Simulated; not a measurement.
## TiSe2 in the CdI2 structure: parallel and opposed starts

Aim: find out whether TiSe2 in the CdI2 structure keeps magnetic moments.

Calculated with an electronic-structure code; PBEsol with U = 3.3 eV on Ti d; plane waves, collinear spin, no spin–orbit coupling.

This is a report of a sequence of runs, with most program output left out.

**1. Set-up**

It takes space group P-3m1 (No. 164, trigonal). Conventional cell: a = 3.585 Å, b = 3.585 Å, c = 5.928 Å, α = 90.00°, β = 90.00°, γ = 120.00°. Nearest to Ti lie 6 Se at 2.57 Å. Nearest to Se lie 3 Ti at 2.57 Å. CdI2 prototype, lattice guessed from radii. Farther neighbours and most contacts between anions are not listed.

This cell was built for the study (CdI2 prototype, lattice guessed from radii), not taken from an experiment; the compound need not form in this structure.

The cell was relaxed beforehand under PBE with U = 3.45 eV on Ti d, D3(BJ) dispersion, from parallel moments.

**2. A first run with parallel moments**

One run in the crystal's own cell, under PBEsol with U = 3.3 eV on Ti d, shows which elements keep a moment. Transition or f elements with 0.3 μB or more enter the spin model; moments induced on other atoms do not.

Input file input.yaml:

```yaml
crystal:
  lattice:
    - [3.585065097, -2.8038e-05, 0.0]
    - [-1.792508267, 3.104771467, 0.0]
    - [0.0, 0.0, 5.928145653]
  atoms:
    - { symbol: Ti, position: [0.0, 0.0, 0.0], spin: 1.0 }
    - { symbol: Se, position: [0.333333333, 0.666666667, 0.257451531] }
    - { symbol: Se, position: [0.666666667, 0.333333333, 0.742548469] }
magnetization:
  spin_polarized: true
kpoints:
  mp_grid: { grid: [8, 8, 5] }
hamiltonian:
  xc: pbesol
  hubbard: { sites: [{ species: Ti, l: d, u_eff: 3.3 }] }
scf:
  occupations: { method: fermi_dirac, width: 0.05 }
output:
  eigenvalues: true
```

Launch:

```
$ dft run input.yaml --threads 1 --pin off --max-ram 3072MiB --backend cpu --events-out ev --progress --plain --runs-dir out
```

It took 27 s on 1 thread of Arm Neoverse N1, shared host; peak memory 0.43 GiB.

No atom keeps a moment above 0.05 μB.

The run ends non-magnetic; no element reaches 0.3 μB.

**3. Parallel start**

The parallel start is run again with a narrower occupation width, which is kinder to small moments.

input.yaml, as its differences from that of step 2:

```diff
@@ -17,3 +17,3 @@
 scf:
-  occupations: { method: fermi_dirac, width: 0.05 }
+  occupations: { method: fermi_dirac, width: 0.04 }
 output:
```

Run time: 27 s. Hardware: 1 thread; peak memory 0.43 GiB.

No atom keeps a moment above 0.05 μB.

The run ends non-magnetic.

**4. Compensated q=(0,0,1/2) +− start**

Some crystals lose a parallel moment but keep an opposed one, so this pattern is tried.

input.yaml, the sections that differ from step 3:

```yaml
crystal:
  lattice:
    - [3.585065097, -2.8038e-05, 0.0]
    - [-1.792508267, 3.104771467, 0.0]
    - [0.0, 0.0, 11.856291306]
  atoms:
    - { symbol: Ti, position: [0.0, 0.0, 0.0], spin: 1.0 }
    - { symbol: Ti, position: [0.0, 0.0, 0.5], spin: -1.0 }
    - { symbol: Se, position: [0.333333333, 0.666666667, 0.1287257655] }
    - { symbol: Se, position: [0.333333333, 0.666666667, 0.6287257655] }
    - { symbol: Se, position: [0.666666667, 0.333333333, 0.3712742345] }
    - { symbol: Se, position: [0.666666667, 0.333333333, 0.8712742345] }
kpoints:
  mp_grid: { grid: [8, 8, 3] }
output:
  eigenvalues: true
  write_density: true
  write_potential: true
  elf: true
  volumetric_format: npy
# magnetization, hamiltonian, scf: as in step 3
```

Run time: 88 s. Hardware: 1 thread; peak memory 0.7 GiB.

No atom keeps a moment above 0.05 μB.

The run ends non-magnetic.

**5. Compensated q=(0,1/2,1/2) +− start**

This run holds the same structure in another cell (b 3.585 → 7.170 Å, c 11.856 → 6.928 Å, α 90.0 → 58.8°, β 90.0 → 105.0°).

input.yaml, the sections that differ from step 4:

```yaml
crystal:
  lattice:
    - [3.585065097, -2.8038e-05, 0.0]
    - [-3.585016534, 6.209542934, 0.0]
    - [-1.792508267, 3.104771467, 5.928145653]
  atoms:
    - { symbol: Ti, position: [0.0, 0.0, 0.0], spin: 1.0 }
    - { symbol: Ti, position: [0.0, 0.5, 0.0], spin: -1.0 }
    - { symbol: Se, position: [0.333333333, 0.204607568, 0.257451531] }
    - { symbol: Se, position: [0.333333333, 0.704607568, 0.257451531] }
    - { symbol: Se, position: [0.666666667, 0.795392432, 0.742548469] }
    - { symbol: Se, position: [0.666666667, 0.295392432, 0.742548469] }
kpoints:
  mp_grid: { grid: [10, 5, 10] }
output:
  eigenvalues: true
# magnetization, hamiltonian, scf: as in step 4
```

It took 8.3 min on 1 thread; peak memory 2.2 GiB.

No atom keeps a moment above 0.05 μB.

The run ends non-magnetic.

**6. Summary of results**

```
start “parallel +”                   : non-magnetic
start “compensated q=(0,0,1/2) +−”   : non-magnetic
start “compensated q=(0,1/2,1/2) +−” : non-magnetic
```

TiSe2 in the CdI2 structure keeps no moment at this level from any start that finished. The cell was built from a prototype and relaxed; a distortion that needs a larger cell, or another structure that the compound may prefer, is not captured.

[Logs and program files are shortened in this print: banners, set-up blocks, solver, clock and traceback lines can be left out without a mark of their own.]

[Logs are printed without paths, hosts, clocks, repeated set-up lines and the standing remarks that a program may print on its own settings, such as how far it seeks lower states.]

[Hosts, paths, dates, database ids (printed as entryN), source tags and the programs' standing remarks are cut or masked in the printed files.]

[Where a cell is said to come from a database of computed structures, the database is the Materials Project.]
